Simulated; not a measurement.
# InS (GaSe type monolayer): band gap by G0W0 on PBE

Aim: the quasiparticle gap of InS (GaSe type monolayer), starting from PBE.

Main program and level: unnamed code; PBE, then G0W0 on it, plane waves, PAW.

This is a report of a sequence of runs, with most program output left out.

## Step 1: The starting structure

The cell holds 4 atoms: 2 In and 2 S. Cell: a = 3.920 Å, b = 3.920 Å, c = 37.600 Å, α = 90.0°, β = 90.0°, γ = 120.0°. Vacuum lies along c.

The start is a generated structure, not a measured one. At the settings of the band run the largest force is still 0.07 eV/Å. The Coulomb interaction is cut off across the vacuum.

## Step 2: Relaxation

The structure is relaxed first.

This step: DFT, PBE-D3(BJ), plane waves, PAW; PAW set soft_1.

Input file input.yaml:

```yaml
crystal:
  lattice:
    - [3.92, 0.0, 0.0]
    - [-1.96, 3.3948195828, 0.0]
    - [0.0, 0.0, 37.6]
  atoms:
    - { symbol: In, position: [0.3333333333, 0.6666666667, 0.5376329787] }
    - { symbol: In, position: [0.3333333333, 0.6666666667, 0.4623670213] }
    - { symbol: S, position: [0.6666666667, 0.3333333333, 0.5690159575] }
    - { symbol: S, position: [0.6666666667, 0.3333333333, 0.4309840425] }
  periodic: [true, true, false]
kpoints:
  mp_grid: { grid: [6, 6, 1] }
hamiltonian:
  xc: pbe
  dispersion: d3bj
  pseudopotentials: { kind: paw, paw: { folder: soft_1 } }
scf:
  occupations: { method: fermi_dirac, width: 0.02 }
relax:
  f_tol: 0.01
  max_steps: 100
  cell: {}
output:
  write_density: true
  write_potential: true
  elf: true
  volumetric_format: npy
```

Started as:

```
$ dft run input.yaml --threads 8 --pin off --max-ram 17510MiB --backend cpu --events-out ev --progress --plain --runs-dir out
```

Run time: 8.4 s. Hardware: 8 threads of Arm Neoverse V2, shared host; peak memory 0.76 GiB; 55 s of CPU time.

The steps of the relaxation:

| step | energy less that of the first step (eV) | largest force component (eV/Å) | volume (Å³) |
| --- | --- | --- | --- |
| 1 | 0.0000 | 0.0847 | 500.37 |
| 2 | 0.0128 | 0.5042 | 492.82 |
| 3 | -0.0105 | 0.0064 | 493.04 |
| 4 | -0.0114 | 0.0627 | 488.05 |
| 5 | -0.0117 | 0.0170 | 488.89 |
| 6 | -0.0117 | 0.0001 | 488.87 |
| 7* | -0.0114 | 0.0001 | 488.87 |

Relaxation steps marked * repeat the geometry before them on a plane-wave basis chosen anew for their cell, so energy and pressure can jump there. Relaxation step 2 was tried and not accepted.

The run keeps the 12 symmetry operations that it works with, so distortions that break them were not tested.

| cell as run | before | after | change |
| --- | --- | --- | --- |
| a (Å) | 3.920 | 3.875 | -1.2 % |
| b (Å) | 3.920 | 3.875 | -1.2 % |

The atoms that moved most (Å, along periodic axes as changes of fractional coordinates times the final cell, across vacuum about the mean position):

| atom | dx | dy | dz | length |
| --- | --- | --- | --- | --- |
| In2 | 0.000 | 0.000 | 0.016 | 0.016 |
| In1 | 0.000 | 0.000 | -0.016 | 0.016 |

The relaxed structure:

```cif
data_structure
_symmetry_space_group_name_H-M 'P 1'
_symmetry_Int_Tables_number 1
_cell_length_a 3.8747
_cell_length_b 3.8747
_cell_length_c 37.6000
_cell_angle_alpha 90.000
_cell_angle_beta 90.000
_cell_angle_gamma 120.000
_cell_volume 488.87
loop_
_atom_site_label
_atom_site_type_symbol
_atom_site_fract_x
_atom_site_fract_y
_atom_site_fract_z
_atom_site_occupancy
In1 In 0.33333 0.66667 0.53722 1
In2 In 0.33333 0.66667 0.46278 1
S3 S 0.66667 0.33333 0.56898 1
S4 S 0.66667 0.33333 0.43102 1
```

The program's warnings for this run: xc potential rough in thin density.

## Step 3: The PBE band structure

Levels along a band path and on the mesh show where this functional puts the band edges.

This step: DFT, PBE, plane waves, PAW; PAW set soft_1.

The cell differs from the one that the last finished run ended in (c 37.600 → 33.600 Å).

Input file input.yaml:

```yaml
crystal:
  lattice:
    - [3.8746900943, 0.0, 0.0]
    - [-1.9373450472, 3.3555800535, 0.0]
    - [0.0, 0.0, 33.6]
  atoms:
    - { symbol: In, position: [0.3333333333, 0.6666666667, 0.5416468838] }
    - { symbol: In, position: [0.3333333333, 0.6666666667, 0.4583531162] }
    - { symbol: S, position: [0.6666666667, 0.3333333333, 0.5771880824] }
    - { symbol: S, position: [0.6666666667, 0.3333333333, 0.4228119176] }
  periodic: [true, true, false]
kpoints:
  mp_grid: { grid: [6, 6, 1] }
  band_path:
    path:
      - [0, 0, 0]
      - [0.5, 0, 0]
      - [0.3333333333333, 0.3333333333333, 0]
      - [0, 0, 0]
    npoints: 10
hamiltonian:
  xc: pbe
  pseudopotentials: { kind: paw, paw: { folder: soft_1 } }
scf:
  occupations: { method: fermi_dirac, width: 0.02 }
  n_extra_bands: 5
output:
  eigenvalues: true
  forces: true
  stress: true
  write_density: true
  write_potential: true
  elf: true
  volumetric_format: npy
```

It took 3.2 s on 8 threads; peak memory 0.84 GiB; 22 s of CPU time.

Numbers from this step:

```yaml
filled_bands: 19
gap: 1.854 eV
valence_top_at: k = (0.100, 0.100, 0.000)
conduction_bottom_at: Γ
least_direct_gap: 1.942 eV
cell_height: 33.6 Å
thickness_between_outer_atoms: 5.187 Å
ionisation_potential_top_face: 6.404 eV
electron_affinity_top_face: 4.550 eV
```

Over mesh and path the gap is 1.854 eV, from k = (0.100, 0.100, 0.000) to k = Γ. The least direct gap found is 1.942 eV, at k = Γ. On the 6×6×1 mesh alone the same run gives 1.857 eV, so that mesh misses an edge of PBE: 1.857 − 1.854 = +0.003 eV.

The electronic bands at the labelled points (eV, zero at the top of the highest nominally filled band):

| point | band 16 | band 17 | band 18 | band 19 | band 20 | band 21 | band 22 | band 23 |
| --- | --- | --- | --- | --- | --- | --- | --- | --- |
| Γ | -0.72 | -0.65 | -0.65 | -0.09 | 1.85 | 3.29 | 5.62 | 5.62 |
| halfway | -1.83 | -1.26 | -1.14 | -0.05 | 3.01 | 3.30 | 5.17 | 5.20 |
| M | -1.72 | -1.61 | -1.56 | -0.82 | 2.43 | 2.76 | 4.47 | 4.94 |
| halfway | -2.35 | -1.97 | -1.45 | -0.80 | 2.77 | 3.24 | 4.70 | 5.06 |
| K | -2.95 | -1.78 | -1.38 | -0.89 | 2.73 | 3.54 | 4.26 | 5.31 |
| halfway | -1.77 | -1.75 | -1.56 | -0.09 | 3.29 | 3.60 | 4.85 | 5.57 |
| Γ | -0.72 | -0.65 | -0.65 | -0.09 | 1.85 | 3.29 | 5.62 | 5.62 |

Electrostatic potential energy in the ca plane at fractional y = 0.333, with atoms of S within 0.2 Å of it. With pseudopotentials it is smooth inside the atoms' cores, unlike the true potential.

Ten even steps from '0' (-41 eV) to '9' (0 eV), each cell a mean:
```
99999999999999999998778888999988887789999999
99999999999999999973116899999999731158999999
99999999999999999840002799999998600017999999
99999999999999999840002799999998500007999999
99999999999999999962015899999998730048999999
99999999999999999987678889999988876689999999
99999999999999999999888888899888888999999999
99999999999999999999987778898877788999999999
99999999999999999999987777898877788999999999
99999999999999999999988788899887888999999999
```
Columns run along c (16.0 Å, from fractional 0.20 to 0.68 of the cell; values clipped at the 3rd and 97th percentile), rows up along a (3.9 Å). Atoms in or near the plane, at fractional coordinates: S at (0.58, 0.67), S at (0.42, 0.67).

Valence density in the ca plane at fractional y = 0.333, with atoms of S within 0.2 Å of it. It is the smooth field of the valence electrons, not physical close to the nuclei.

Ten even steps from '0' (0.0 e/Å³) to '9' (1.1 e/Å³), each cell a mean:
```
00000000000000000013443210000011244421000000
00000000000000000148996310000001489963000000
00000000000000000279578410000002595795100000
00000000000000000279478410000002695695100000
00000000000000000158996310000002489973100000
00000000000000000024553210000001245531000000
00000000000000000001122211000011222110000000
00000000000000000000011221100112211000000000
00000000000000000000011221100112210000000000
00000000000000000001112111000011221100000000
```
Columns run along c (16.0 Å, from fractional 0.20 to 0.68 of the cell), rows up along a (3.9 Å). Atoms in or near the plane, at fractional coordinates: S at (0.58, 0.67), S at (0.42, 0.67).

## Step 4: The quasiparticle correction

G0W0 replaces the xc potential by a self-energy built once from the orbitals of the start. Levels are corrected in the window of bands that the input names, at points of the mesh.

This step: G0W0 on PBE, plane waves, PAW; PAW set soft_1.

input.yaml, the sections that differ from step 3:

```yaml
kpoints:
  mp_grid: { grid: [6, 6, 1] }
scf:
  occupations: { method: fixed }
  convergence: { dr2_threshold: 1.0e-10 }
gw:
  n_empty_bands: 350
  ecut_chi: 50.0
  qp_bands: [v2, c2]
  qp_kpoints: band_edges
  screening: { model: contour_deformation }
# crystal, hamiltonian: as in step 3
# output: removed
```

Run time: 97 s. Hardware: 8 threads; peak memory 6.2 GiB; 12 min of CPU time.

This step gave:

- bands summed: 369
- plane waves in the screening matrix: 339
- q-points in the mesh: 36
- G0W0 gap over the corrected points: 3.189 eV
- k of the valence top: 0, 0.1667, 0
- k of the conduction bottom: 0, 0, 0
- starting gap on the mesh: 1.857 eV
- Z at the valence top: 0.7486
- Z at the conduction bottom: 0.7801
- least direct G0W0 gap over the corrected points: 3.286 eV

Over all 7 irreducible mesh points the G0W0 gap is 3.189 eV, from k = (0.000, 0.167, 0.000) to k = Γ. The PBE gap of this run on the mesh is 1.857 eV. The two states that bound the G0W0 gap lie that far apart at the start, so the correction of the gap is 3.189 − 1.857 = +1.332 eV.

Labels follow the order of the start: v1 is the top filled band, c1 the lowest empty one; levels that stay degenerate share a row, the window can cut a multiplet, doubted levels are not marked in this list, bands outside the window were not corrected, and the list may be a part of the corrected levels. Levels before and after the correction, in eV, zero at the valence-band top of each column:

|  | conduction bottom | valence top |
| --- | --- | --- |
| Kohn-Sham | 1.86 | 0.00 |
| G0W0 | 3.19 | 0.00 |

|  | level | occupation | energy (eV) |
| --- | --- | --- | --- |
| Kohn-Sham | Γ v2 | 2 | -0.650 |
| Kohn-Sham | Γ v1 | 2 | -0.085 |
| Kohn-Sham | Γ c1 | 0 | 1.857 |
| Kohn-Sham | Γ c2 | 0 | 3.293 |
| Kohn-Sham | (0 0.167 0) v2 | 2 | -0.906 |
| Kohn-Sham | (0 0.167 0) v1 | 2 | 0.000 |
| Kohn-Sham | (0 0.167 0) c1 | 0 | 2.706 |
| Kohn-Sham | (0 0.167 0) c2 | 0 | 3.955 |
| G0W0 | Γ v2 | 2 | -0.550 |
| G0W0 | Γ v1 | 2 | -0.097 |
| G0W0 | Γ c1 | 0 | 3.189 |
| G0W0 | Γ c2 | 0 | 4.619 |
| G0W0 | (0 0.167 0) v2 | 2 | -0.839 |
| G0W0 | (0 0.167 0) v1 | 2 | 0.000 |
| G0W0 | (0 0.167 0) c1 | 0 | 4.170 |
| G0W0 | (0 0.167 0) c2 | 0 | 5.286 |

The parts of the quasiparticle energy for the two states that bound the G0W0 gap, in eV on the run's own scale (QP = start + Σx + Σc − Vxc, with Σc at the quasiparticle energy):

| edge | k | band | start | Σx | Σc | Vxc | Z | QP |
| --- | --- | --- | --- | --- | --- | --- | --- | --- |
| valence top | (0.000, 0.167, 0.000) | 19 | −6.407 | −16.173 | 1.633 | −13.990 | 0.749 | −6.958 |
| conduction bottom | Γ | 20 | −4.550 | −9.881 | −2.861 | −13.524 | 0.780 | −3.768 |

## Step 5: Spin-orbit coupling in PBE

This run has two-component orbitals with spin-orbit coupling.

This step: DFT, PBE with spin-orbit coupling, plane waves, PAW; PAW set soft_1.

Input file input.yaml:

```yaml
crystal:
  lattice:
    - [3.8746900943, 0.0, 0.0]
    - [-1.9373450472, 3.3555800535, 0.0]
    - [0.0, 0.0, 33.6]
  atoms:
    - { symbol: In, position: [0.3333333333, 0.6666666667, 0.5416468838] }
    - { symbol: In, position: [0.3333333333, 0.6666666667, 0.4583531162] }
    - { symbol: S, position: [0.6666666667, 0.3333333333, 0.5771880824] }
    - { symbol: S, position: [0.6666666667, 0.3333333333, 0.4228119176] }
  periodic: [true, true, false]
kpoints:
  mp_grid: { grid: [6, 6, 1] }
  band_path:
    path:
      - [0.0, 0.0, 0.0]
      - [0.5, 0.0, 0.0]
      - [0.3333333333, 0.3333333333, 0.0]
      - [0.1, 0.1, 0.0]
    npoints: 1
hamiltonian:
  xc: pbe
  pseudopotentials: { kind: paw_fr, paw: { folder: soft_1 } }
scf:
  occupations: { method: fixed }
  n_extra_bands: 10
magnetization:
  noncollinear: true
  spin_orbit: true
output:
  eigenvalues: true
  forces: true
  stress: true
```

The job ended after 9.9 s (8 threads; peak memory 2.3 GiB; 71 s of CPU time).

Numbers from this step:

```yaml
gap: 1.854 eV
valence_top_at: k = (0.100, 0.100, 0.000)
conduction_bottom_at: Γ
least_direct_gap: 1.940 eV
cell_height: 33.6 Å
thickness_between_outer_atoms: 5.187 Å
ionisation_potential_top_face: 6.400 eV
electron_affinity_top_face: 4.546 eV
```

Over mesh and listed points the gap is 1.854 eV, from k = (0.100, 0.100, 0.000) to k = Γ. The least direct gap found is 1.940 eV, at k = Γ. On the 6×6×1 mesh alone the same run gives 1.859 eV, so that mesh misses an edge of PBE+SOC: 1.859 − 1.854 = +0.005 eV. PBE+SOC against PBE: 1.854 − 1.854 = +0.000 eV, with the same mesh, set of files (read in its fully relativistic form for the spin-orbit run) and cutoff, and both edges at the same k points. The spin-orbit run sees mesh and listed points alone, so its gap is an upper bound: the coupling can move an edge off these points, the more so as this crystal has no centre of inversion, and the change over the zone, its sign included where it is small, is not known.

## Step 6: The runs together

Each gap is the least one over the points named; times are wall times on shared hosts, not benchmarks. A G0W0 time includes the run's own self-consistent start. Runs with listed points see these and the mesh alone, so an edge that moves elsewhere is missed. Rows marked * are further runs, not shown as steps, whose inputs differ from the G0W0 step on the same start in the columns given; solver thresholds can differ too.

| level | mesh | files, cutoff | bands summed, screening | points | gap (eV) | valence top | conduction bottom | least direct gap (eV) | time |
| --- | --- | --- | --- | --- | --- | --- | --- | --- | --- |
| PBE | 6×6×1 | soft_1 PAW, 420 eV | - | mesh and path | 1.854 | (0.100, 0.100, 0.000) | Γ | 1.942 | 3.2 s |
| PBE+SOC | 6×6×1 | soft_1 PAW, 420 eV | - | mesh and listed points | 1.854 | (0.100, 0.100, 0.000) | Γ | 1.940 | 9.9 s |
| G0W0@PBE* | 6×6×1 | soft_1 PAW, 420 eV | 165, 28 eV | all 7 irreducible mesh points | 3.202 | (0.000, 0.167, 0.000) | Γ | 3.319 | 25 s |
| G0W0@PBE | 6×6×1 | soft_1 PAW, 420 eV | 369, 50 eV | all 7 irreducible mesh points | 3.189 | (0.000, 0.167, 0.000) | Γ | 3.286 | 97 s |

## Step 7: What came out

```
PBE gap over mesh and path                      : 1.854 eV, from k = (0.100, 0.100, 0.000) to k = Γ
G0W0@PBE gap over all 7 irreducible mesh points : 3.189 eV, from k = (0.000, 0.167, 0.000) to k = Γ
PBE+SOC gap over mesh and listed points         : 1.854 eV
GW settings                                     : 6×6×1 mesh, 350 empty bands, screening to 50 eV, PAW set soft_1 files
known limits                                    : finite bands, screening cutoff and k mesh; no spin-orbit coupling in G0W0; d shells not analysed; screening cutoff under 40 eV in some runs
```

Over all 7 irreducible mesh points the G0W0 gap is 3.189 eV, from k = (0.000, 0.167, 0.000) to k = Γ. The PBE gap of this run on the mesh is 1.857 eV. The two states that bound the G0W0 gap lie that far apart at the start, so the correction of the gap is 3.189 − 1.857 = +1.332 eV. The valence state moves by −6.958 − (−6.407) = −0.551 eV and the conduction state by −3.768 − (−4.550) = +0.782 eV, on the run's own scale; with 165 bands the edge states move by −0.319 and +1.025 eV, so the split between the edges depends on the bands and cutoff. Over mesh and path, PBE puts the valence top at k = (0.100, 0.100, 0.000), where no G0W0 correction was computed. The G0W0 gap over the whole zone is therefore not known from this run; at its settings it can only be equal to or under the 3.189 eV found, and no correction is carried over from another point. For the start itself the gap is 1.854 eV over mesh and path and 1.857 eV on the mesh of the G0W0 run. From 165 bands and 28 eV to 369 bands and 50 eV the gap moves by 3.189 − 3.202 = −0.013 eV; bands and screening cutoff rise together, so their parts are not told apart. Two runs can't test a law of convergence, so the limit is not known. PBE+SOC against PBE: 1.854 − 1.854 = +0.000 eV, with the same mesh, set of files (read in its fully relativistic form for the spin-orbit run) and cutoff, and both edges at the same k points. The spin-orbit run sees mesh and listed points alone, so its gap is an upper bound: the coupling can move an edge off these points, the more so as this crystal has no centre of inversion, and the change over the zone, its sign included where it is small, is not known. What spin-orbit coupling does to the G0W0 levels was not computed, so no sum with the G0W0 gap is formed. The G0W0 runs are scalar-relativistic. One-shot GW is known to converge slowly in bands for compounds with shallow d shells. The cell holds In; the filling of the d shell and its place against the gap were not analysed here. No pair of G0W0 runs that differ in the mesh alone is shown (6×6×1 is a supercell whose nearest images lie 23 Å apart), so the error from the mesh is not known here. G0W0 is shown with one set of atomic data (soft_1 PAW), so the error from the files is not known here. A screening cutoff under 40 eV is crude: G0W0@PBE with 165 bands at 28 eV.

[Paths, hosts, dates, memory and timing lines, banners, echoed tables and standing remarks are left out of the program output.]

[Logs are printed without paths, hosts, clocks, repeated set-up lines and the standing remarks that a program may print on its own settings, such as how far it seeks lower states.]

[Runs of the session that timed out or met a known fault of the program may be left out.]

[Cells called generated may have been cut or substituted from an entry of the Crystallography Open Database or the Materials Project.]

[Hosts, paths, dates, database ids (printed as entryN), source tags and the programs' standing remarks are cut or masked in the printed files.]
